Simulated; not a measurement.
## The 1T-SnI2 monolayer between two gates

Wanted: Fermi level and gate voltage of the 1T-SnI2 monolayer as it is charged.

Method: plane-wave DFT, PBE-D3(BJ), built-in PAW.

### 1. The starting structure

The cell holds 3 atoms: 2 I and 1 Sn. Its edges and angles: a = 4.590 Å, b = 4.590 Å, c = 34.589 Å, α = 90.0°, β = 90.0°, γ = 120.0°. Vacuum lies along c.

### 2. Relaxing the slab

The starting cell is a guess, so the in-plane lattice and the atoms are relaxed first, with the slab cut off from its images along the normal.

input.yaml

```yaml
crystal:
  lattice:
    - [4.59, 0.0, 0.0]
    - [-2.295, 3.9750566034, 0.0]
    - [0.0, 0.0, 34.5888543835]
  atoms:
    - { symbol: I, position: [0.6666666667, 0.3333333333, 0.4741411733] }
    - { symbol: Sn, position: [0.0, 0.0, 0.5] }
    - { symbol: I, position: [0.3333333333, 0.6666666667, 0.5258588267] }
  periodic: [true, true, false]
kpoints:
  mp_grid: { grid: [12, 12, 1] }
hamiltonian:
  xc: pbe
  dispersion: d3bj
scf:
  occupations: { method: fermi_dirac, width: 0.05 }
  convergence: { dr2_threshold: 1.0e-09 }
relax:
  f_tol: 0.004
  max_steps: 90
  cell: {}
output:
  write_potential: true
  write_density: true
  volumetric_format: npy
```

Run with:

```bash
dft run input.yaml --threads 4 --pin off --max-ram 12288MiB --backend cpu --events-out ev --progress --plain --runs-dir out
```

Numbers of over 12 decimals in the logs are rounded to 6 here.

What it wrote:

```text
Warning: relax.cell: scf.convergence.dr2_threshold = 1e-9 eV is looser than the 2.15862920333e-10 eV advised for a relaxation that steers and ends on the stress (1e-10 eV for each atom of the cell: 3, times the square of relax.cell.stress_2d_tol = 0.05 N/m over 11.8 Å (the atoms' height at the walk's start and 5 Å past either face), 4.241e-2 GPa, over a crystal's default 0.05). What an SCF threshold leaves in a stress goes as its square root, and in the free energy as the threshold itself, and one threshold admits the most on a small cell: [figures from the program's tests cut] Set scf.convergence.dr2_threshold to 2.15862920333e-10 eV or tighter. [rest of the remark cut]
Engine: dft, aarch64-unknown-linux-gnu
Pseudopotentials: kind: paw
Pseudopotential: I, paw, valence charge 17, recommended cutoff 420 eV (normal), I.paw
Pseudopotential: Sn, paw, valence charge 14, recommended cutoff 420 eV (normal), Sn.paw
Functional definition: PBE
  parameter kappa = 0.804
  parameter beta = 0.066725
  exchange = pbe_x(kappa = kappa, mu = beta*pi^2/3)
  correlation = pbe_c(beta = beta)
Crystal: 3 atoms, lattice volume = 631.091 Å³
Basis set: ecut = 420 eV, 12433 PW (Γ), exchange–correlation on 64×64×480 points (8 copies of the dense FFT grid, shifted against one another)
Bands: 29, of which v1, the nominal top of the filled ones, is band 24 counted from 1 (23 counted from 0)
Symmetry: 12 space group operations
Space group: P-3m1 (ITA 164), of the structure as read, at distance tolerance 8.6e-5 Å
k-points: 19 of 144
Non-local potential: I, projectors of the file, l = 0: 2, l = 1: 2, l = 2: 2, l = 3: 2
Non-local potential: Sn, projectors of the file, l = 0: 2, l = 1: 2, l = 2: 2, l = 3: 2
PAW form: soft (Blöchl's): semilocal exchange-correlation on the pseudo side does not see the compensation charge
PAW one-centre angular grid: I, 590 points (default); XC on 64 Gauss nodes
PAW one-centre angular grid: Sn, 590 points (default); XC on 64 Gauss nodes
Initial density: superposition of atomic densities (neutral atoms: chi_scale 0, normalization atom), corrected by the library's trained network
Initial wavefunctions: pseudopotential atomic-orbital guess
Functional: x = pbe(κ = 0.804, μ = 0.219515), c = pbe(β = 0.066725)
SCF iter   1: F=—  HF=-21048.634666 eV  |F-HF|=—  |Δ(HF+E_count)|=         —  Δρ=1.11e-3  dr2=6.37e-3  ethr=1.77e-3  ⟨swp⟩=16.3  Hψ=4224  notcnv=0
preconditioner: auto → Resta (q_TF=auto, 1.776 Å⁻¹)  ε∞=1.4  [insulator: Δε(μ)=0.953 eV  Ē_g=8.827 eV  σ=0.050 eV  W_gap=1.00  n_scr=72 (ndim 8)  ℏωp=5.9 eV  f_vac=0.828  D(μ)=0.00/eV (n_scr^D=0)  ε∞_Penn≈1.4  vacuum switching on, ρ_ref=5.7e-3 e/Å³]
SCF iter   2: F=—  HF=-21048.636028 eV  |F-HF|=—  |Δ(HF+E_count)|=   1.36e-3  Δρ=6.16e-4  dr2=1.41e-3  ethr=1.33e-5  ⟨swp⟩=4.0  Hψ=1628  notcnv=0  defer=5
SCF iter   3: F=—  HF=-21048.637646 eV  |F-HF|=—  |Δ(HF+E_count)|=   1.62e-3  Δρ=1.33e-4  dr2=9.67e-5  ethr=2.95e-6  ⟨swp⟩=4.8  Hψ=1333  notcnv=0  defer=5
SCF iter   4: F=—  HF=-21048.637738 eV  |F-HF|=—  |Δ(HF+E_count)|=   9.18e-5  Δρ=3.41e-5  dr2=4.77e-6  ethr=2.01e-7  ⟨swp⟩=4.4  Hψ=1602  notcnv=0  defer=5
SCF iter   5: F=—  HF=-21048.637809 eV  |F-HF|=—  |Δ(HF+E_count)|=   7.11e-5  Δρ=9.69e-6  dr2=7.18e-7  ethr=9.94e-9  ⟨swp⟩=2.9  Hψ=1065  notcnv=0  defer=5
SCF iter   6: F=—  HF=-21048.637809 eV  |F-HF|=—  |Δ(HF+E_count)|=   3.37e-7  Δρ=3.24e-6  dr2=9.56e-8  ethr=1.50e-9  ⟨swp⟩=3.1  Hψ=1177  notcnv=0  defer=5
SCF iter   7: F=—  HF=-21048.637809 eV  |F-HF|=—  |Δ(HF+E_count)|=   8.31e-9  Δρ=5.23e-7  dr2=1.70e-9  ethr=1.99e-10  ⟨swp⟩=2.9  Hψ=1154  notcnv=0  defer=5
SCF iter   8: F=-21048.637809 eV  HF=-21048.637809 eV  |F-HF|=1.41e-9  |Δ(HF+E_count)|=   1.92e-8  Δρ=1.80e-7  dr2=2.80e-10  ethr=2.08e-12  ⟨swp⟩=13.3  Hψ=4226  notcnv=0
SCF 1 converged in 8 iterations: F = -21048.637809 eV  dr2 = 2.80e-10
  greatest PAW one-centre occupation: 0.999 electrons in one spin orbital (limit 2), on the I atom at site 2 (counted from 0), in its partial waves of l = 2
relax step   1: F+E_penalty+E_count = -21048.63780913 eV  Δ(F+E_penalty+E_count) = +0.000e0 eV  max|allowed force component| = 4.184e0 eV/Å  Δτ_max = 0.0000 Å  P = +16.012 N/m  Ω = 631.091 Å³  fix = [c, alpha, beta]  reactions: c +0.000 N/m  (8 SCF iters, accepted)
Crystal: 3 atoms, lattice volume = 645.654 Å³
Basis set: ecut = 420 eV, 12673 PW (Γ), exchange–correlation on 64×64×480 points (8 copies of the dense FFT grid, shifted against one another)
Initial density: handed on by an earlier stage of this run
Initial wavefunctions: those handed on with the density
iter 1 solved again at ethr=7.85e-5 eV; its pass at ethr=3.10e-3 eV (dr2=3.77e-2 eV) is discarded
SCF iter   1: F=—  HF=-21050.355857 eV  |F-HF|=—  |Δ(HF+E_count)|=         —  Δρ=1.56e-3  dr2=3.80e-2  ethr=7.85e-5  ⟨swp⟩=3.3  Hψ=4362  notcnv=0
preconditioner: auto → Resta (q_TF=auto, 1.769 Å⁻¹)  ε∞=1.4  [insulator: Δε(μ)=1.223 eV  Ē_g=9.573 eV  σ=0.050 eV  W_gap=1.00  n_scr=72 (ndim 8)  ℏωp=6.2 eV  f_vac=0.821  D(μ)=0.00/eV (n_scr^D=0)  ε∞_Penn≈1.4  vacuum switching on, ρ_ref=6.6e-3 e/Å³]
SCF iter   2: F=—  HF=-21050.345561 eV  |F-HF|=—  |Δ(HF+E_count)|=   1.03e-2  Δρ=7.02e-4  dr2=2.15e-3  ethr=7.85e-5  ⟨swp⟩=3.7  Hψ=1026  notcnv=0
SCF iter   3: F=—  HF=-21050.345281 eV  |F-HF|=—  |Δ(HF+E_count)|=   2.80e-4  Δρ=2.99e-4  dr2=3.89e-4  ethr=4.47e-6  ⟨swp⟩=3.2  Hψ=1149  notcnv=0
SCF iter   4: F=—  HF=-21050.345396 eV  |F-HF|=—  |Δ(HF+E_count)|=   1.14e-4  Δρ=6.87e-5  dr2=1.62e-5  ethr=8.10e-7  ⟨swp⟩=2.4  Hψ=1006  notcnv=0
SCF iter   5: F=—  HF=-21050.345409 eV  |F-HF|=—  |Δ(HF+E_count)|=   1.37e-5  Δρ=1.81e-5  dr2=2.36e-6  ethr=3.38e-8  ⟨swp⟩=3.7  Hψ=1343  notcnv=0
SCF iter   6: F=—  HF=-21050.345475 eV  |F-HF|=—  |Δ(HF+E_count)|=   6.53e-5  Δρ=3.20e-6  dr2=4.38e-8  ethr=4.91e-9  ⟨swp⟩=3.4  Hψ=1136  notcnv=0
SCF iter   7: F=—  HF=-21050.345475 eV  |F-HF|=—  |Δ(HF+E_count)|=   4.38e-8  Δρ=1.39e-6  dr2=7.31e-9  ethr=9.12e-11  ⟨swp⟩=3.0  Hψ=1166  notcnv=0
SCF iter   8: F=-21050.345475 eV  HF=-21050.345475 eV  |F-HF|=1.50e-9  |Δ(HF+E_count)|=   4.86e-9  Δρ=1.90e-7  dr2=2.27e-10  ethr=2.08e-12  ⟨swp⟩=10.1  Hψ=4375  notcnv=0
SCF 2 converged in 8 iterations: F = -21050.345475 eV  dr2 = 2.27e-10
relax step   2: F+E_penalty+E_count = -21050.34547463 eV  Δ(F+E_penalty+E_count) = -1.708e0 eV  max|allowed force component| = 2.885e0 eV/Å  Δτ_max = 0.1962 Å  P = +9.052 N/m  Ω = 645.654 Å³  energy of the carried Pulay correction = -5.927e-4 eV  fix = [c, alpha, beta]  reactions: c +0.000 N/m  (8 SCF iters, accepted)
Crystal: 3 atoms, lattice volume = 653.522 Å³
[...]
SCF 3 converged in 7 iterations: F = -21051.360450 eV  dr2 = 7.98e-10
relax step   3: F+E_penalty+E_count = -21051.36045040 eV  Δ(F+E_penalty+E_count) = -1.015e0 eV  max|allowed force component| = 1.854e0 eV/Å  Δτ_max = 0.1949 Å  P = +4.666 N/m  Ω = 653.522 Å³  energy of the carried Pulay correction = -9.073e-4 eV  fix = [c, alpha, beta]  reactions: c +0.000 N/m  (7 SCF iters, accepted)
[... from here on, the SCF cycles and remarks between the steps are left out ...]
relax step   4: F+E_penalty+E_count = -21051.93465697 eV  Δ(F+E_penalty+E_count) = -5.742e-1 eV  max|allowed force component| = 9.989e-1 eV/Å  Δτ_max = 0.1949 Å  P = +1.744 N/m  Ω = 657.383 Å³  energy of the carried Pulay correction = -1.060e-3 eV  fix = [c, alpha, beta]  reactions: c +0.000 N/m  (8 SCF iters, accepted)
relax step   5: F+E_penalty+E_count = -21052.18286104 eV  Δ(F+E_penalty+E_count) = -2.482e-1 eV  max|allowed force component| = 3.209e-1 eV/Å  Δτ_max = 0.1948 Å  P = -0.051 N/m  Ω = 652.663 Å³  energy of the carried Pulay correction = -8.731e-4 eV  fix = [c, alpha, beta]  reactions: c -0.000 N/m  (8 SCF iters, accepted)
relax step   6: F+E_penalty+E_count = -21052.23647573 eV  Δ(F+E_penalty+E_count) = -5.361e-2 eV  max|allowed force component| = 1.399e-2 eV/Å  Δτ_max = 0.1366 Å  P = -0.596 N/m  Ω = 634.415 Å³  energy of the carried Pulay correction = -1.365e-4 eV  fix = [c, alpha, beta]  reactions: c -0.000 N/m  (8 SCF iters, accepted)
relax step   7: F+E_penalty+E_count = -21052.24733298 eV  Δ(F+E_penalty+E_count) = -1.086e-2 eV  max|allowed force component| = 7.003e-2 eV/Å  Δτ_max = 0.0438 Å  P = -0.522 N/m  Ω = 620.623 Å³  energy of the carried Pulay correction = +4.346e-4 eV  fix = [c, alpha, beta]  reactions: c -0.000 N/m  (7 SCF iters, accepted)
relax step   8: F+E_penalty+E_count = -21052.25576392 eV  Δ(F+E_penalty+E_count) = -8.431e-3 eV  max|allowed force component| = 5.230e-2 eV/Å  Δτ_max = 0.0029 Å  P = +0.006 N/m  Ω = 604.493 Å³  energy of the carried Pulay correction = +1.119e-3 eV  fix = [c, alpha, beta]  reactions: c +0.000 N/m  (8 SCF iters, accepted)
relax step   9: F+E_penalty+E_count = -21052.25726594 eV  Δ(F+E_penalty+E_count) = -1.502e-3 eV  max|allowed force component| = 1.039e-3 eV/Å  Δτ_max = 0.0232 Å  P = -0.041 N/m  Ω = 600.316 Å³  energy of the carried Pulay correction = +1.299e-3 eV  fix = [c, alpha, beta]  reactions: c -0.000 N/m  (8 SCF iters, accepted)
relax step  10: F+E_penalty+E_count = -21052.25744139 eV  Δ(F+E_penalty+E_count) = -1.755e-4 eV  max|allowed force component| = 2.608e-4 eV/Å  Δτ_max = 0.0043 Å  P = +0.003 N/m  Ω = 598.011 Å³  energy of the carried Pulay correction = +1.398e-3 eV  fix = [c, alpha, beta]  reactions: c +0.000 N/m  (6 SCF iters, accepted)
Basis set: ecut = 420 eV, 11701 PW (Γ), exchange–correlation on 60×60×480 points (8 copies of the dense FFT grid, shifted against one another)
Initial wavefunctions: pseudopotential atomic-orbital guess (no wavefunctions were taken with the density)
iter 1 solved again at ethr=4.61e-6 eV; its pass at ethr=3.10e-3 eV (dr2=2.21e-3 eV) is discarded
SCF iter   1: F=—  HF=-21052.256655 eV  |F-HF|=—  |Δ(HF+E_count)|=         —  Δρ=1.77e-5  dr2=3.20e-7  ethr=4.61e-6  ⟨swp⟩=4.4  Hψ=5532  notcnv=0
eigensolver tolerance schedule: the retry pair's looser diagonalisation over-reported the residual by 6908.74 of it (diagonalisation noise at an unbounded share of the residual, at the tolerance the schedule requests for it); recorded, not acted on — ethr = c·dr2/N_el stays at c = 1.0e-1
preconditioner: auto → Resta (q_TF=auto, 1.792 Å⁻¹)  ε∞=1.5  [insulator: Δε(μ)=2.111 eV  Ē_g=8.818 eV  σ=0.050 eV  W_gap=1.00  n_scr=72 (ndim 8)  ℏωp=6.4 eV  f_vac=0.779  D(μ)=0.00/eV (n_scr^D=0)  ε∞_Penn≈1.5  vacuum switching on, ρ_ref=5.6e-3 e/Å³]
SCF iter   2: F=—  HF=-21052.256724 eV  |F-HF|=—  |Δ(HF+E_count)|=   6.89e-5  Δρ=8.85e-6  dr2=9.31e-8  ethr=6.67e-10  ⟨swp⟩=4.5  Hψ=1519  notcnv=0
SCF iter   3: F=—  HF=-21052.256725 eV  |F-HF|=—  |Δ(HF+E_count)|=   1.39e-7  Δρ=2.48e-6  dr2=1.04e-8  ethr=1.94e-10  ⟨swp⟩=3.0  Hψ=1137  notcnv=0
SCF iter   4: F=—  HF=-21052.256725 eV  |F-HF|=—  |Δ(HF+E_count)|=   1.38e-8  Δρ=5.29e-7  dr2=6.19e-9  ethr=2.16e-11  ⟨swp⟩=2.7  Hψ=928  notcnv=0
SCF iter   5: F=-21052.256725 eV  HF=-21052.256725 eV  |F-HF|=2.22e-10  |Δ(HF+E_count)|=  8.04e-10  Δρ=1.92e-7  dr2=1.30e-10  ethr=2.08e-12  ⟨swp⟩=14.8  Hψ=4398  notcnv=0
SCF 11 converged in 5 iterations: F = -21052.256725 eV  dr2 = 1.30e-10
relax step  11: F+E_penalty+E_count = -21052.25672453 eV  Δ(F+E_penalty+E_count) = +7.169e-4 eV  max|allowed force component| = 3.720e-4 eV/Å  Δτ_max = 0.0000 Å  P = -0.009 N/m  Ω = 598.011 Å³  fix = [c, alpha, beta]  reactions: c -0.000 N/m  stress off target by 9.20e-3 N/m on what of the cell is left free  SCF on the basis re-selected at this cell (its energy is not comparable with the rows above)  (5 SCF iters)
basis re-selected at this cell: Δ(F+E_penalty+E_count) = +7.169e-4 eV, ΔP = -0.012 N/m vs the last step (what re-selecting the basis moved, of the pressure what is left beyond the Pulay correction that the steps carried, after the strain that the cell walked since its last selection, with what the two solves' SCF thresholds leave and, on support functions, any second-order correction that the steps lacked; it is no measure of the basis error at this ecutwfc). The dense FFT grid was sized anew with the basis: this SCF ran on 30×30×240 points, the steps before it on 32×32×240, so part of this shift can come from that change (see relax.cell in the input reference). [rest of the remark cut]
SCF converged after 5 iterations
Free energy (F): -21052.256725 eV
Harris-Foulkes:  -21052.256725 eV  (|F-HF|=2.22e-10)
Internal energy: -21052.256725 eV  (E = F + TS)
E sigma→0 (E₀):  -21052.256725 eV
Fermi energy:    -4.724164 eV
--- Per-component energies (eV) ---
  E_band       = -1452.724596
  E_kinetic    = 561.018877
  E_local      = -86329.544248  (includes V_loc(G=0)·N_el)
  E_nonlocal   = -215.209048
  E_hartree    = 43031.387674
  E_xc         = -638.922679
  E_vxc        = -352.766769  (∫ρ·V_xc dr)
  E_paw        = -13763.100288  (= ΣΔE_a)
  E_vpaw       = -1178.997915  (= ΣTr[D̂ρ^β])
  E_aug_tail   = -0.000039  (compensation charges beyond the density's cutoff)
  E_ewald      = 36302.763957
  E_disp       = -0.650930  (pairwise vdW)
  E_smearing   = -0.000000  (= −TS)
  E_closure    = 0.000000  (closes the sum)
  Σ components = -21052.256725   (vs F -21052.256725, Δ=0.00e0)
--- Forces (eV/Å), atoms counted from 1 ---
  atom   1  I      0.00000000     0.00000000    -0.00037204
  atom   2  Sn     0.00000000     0.00000000     0.00000000
  atom   3  I     -0.00000000    -0.00000000     0.00037204
  max |Σ_I F_I| component: 1.85e-32 eV/Å
--- 2D stress c σ (N/m, compression-positive) ---
       -0.009197       0.000000       0.000000
        0.000000      -0.009197      -0.000000
        0.000000      -0.000000      -0.000000
  P = ½ c Tr σ = -0.0092 N/m
--- Band table (eV; the first three rows and the last of 19) ---
  k-point 0: bands = [... 20 lower, -7.0464, -6.8671, -6.8671, -6.2161, -3.7505, -2.9142, -2.9142, -0.5731, ... 1 higher]
  k-point 1: bands = [... 20 lower, -7.1645, -7.0453, -6.8364, -6.0118, -3.5249, -2.9586, -2.8444, -0.4496, ... 1 higher]
  k-point 2: bands = [... 20 lower, -7.3863, -7.3414, -6.8411, -5.8615, -3.2881, -2.7277, -2.6776, -0.3333, ... 1 higher]
  k-point 18: bands = [... 20 lower, -8.6288, -7.3411, -7.3411, -6.0770, -2.4742, -2.4742, -1.8237, 0.9777, ... 1 higher]
--- Relaxed structure (10 steps of the walk, 10 accepted, 1 SCFs on fresh bases) ---
  F+E_penalty+E_count = -21052.25672453 eV   max|allowed force component| = 3.720e-4 eV/Å   (the final SCF, on the basis selected at the relaxed cell)
  cell:  # Å, volume = 598.0110 Å³
    - [4.468082, 0.0, 0]
    - [-2.234041, 3.869473, 0]
    - [0, 0, 34.5888543835]
  atoms:
    - { symbol: I, position: [0.666667, 0.333333, 0.445647] }
    - { symbol: Sn, position: [0, 0, 0.5] }
    - { symbol: I, position: [0.333333, 0.666667, 0.554353] }
```

Elapsed: 61 s, on 4 threads of Arm Neoverse V1, shared host; peak memory 1.1 GiB; 4 min of CPU time.

Step by step:

```csv
step,energy less that of the first step (eV),largest force component (eV/Å),volume (Å³)
1,0.0000,4.1844,631.09
2,-1.7077,2.8854,645.65
3,-2.7226,1.8543,653.52
4,-3.2968,0.9989,657.38
5,-3.5451,0.3209,652.66
6,-3.5987,0.0140,634.42
7,-3.6095,0.0700,620.62
8,-3.6180,0.0523,604.49
9,-3.6195,0.0010,600.32
10,-3.6196,0.0003,598.01
11*,-3.6189,0.0004,598.01
```

Relaxation steps marked * repeat the geometry before them on a plane-wave basis chosen anew for their cell, so energy and pressure can jump there.

The run keeps the 12 symmetry operations that it works with, so distortions that break them were not tested.

```csv
cell as run,before,after,change
a (Å),4.590,4.468,-2.7 %
b (Å),4.590,4.468,-2.7 %
```

The atoms that moved most (Å, along periodic axes as changes of fractional coordinates times the final cell, across vacuum about the mean position):

```
atom     dx     dy      dz  length
  I1  0.000  0.000  -0.986   0.986
  I3  0.000  0.000   0.986   0.986
```

The relaxed structure:

```xyz
3
Lattice="4.4681 0.0000 0.0000 -2.2340 3.8695 0.0000 0.0000 0.0000 34.5889" Properties=species:S:1:pos:R:3
I     2.2340    1.2898   15.4144
Sn    0.0000    0.0000   17.2944
I     0.0000    2.5796   19.1745
```

This step gave:

```yaml
gap_on_the_k_mesh: 2.111 eV
```

The lattice constant a goes from 4.590 to 4.468 Å.

[end of part 1 of 4]

[Logs are printed without paths, hosts, clocks, repeated set-up lines and the standing remarks that a program may print on its own settings, such as how far it seeks lower states.]

[Hosts, paths, dates, database ids (printed as entryN), source tags and the programs' standing remarks are cut or masked in the printed files.]

[Maps of the electrostatic potential energy from the program leave out the sawtooth potential of an applied field or a dipole correction, so their vacuum need not be flat; planar profiles and work functions include it.]
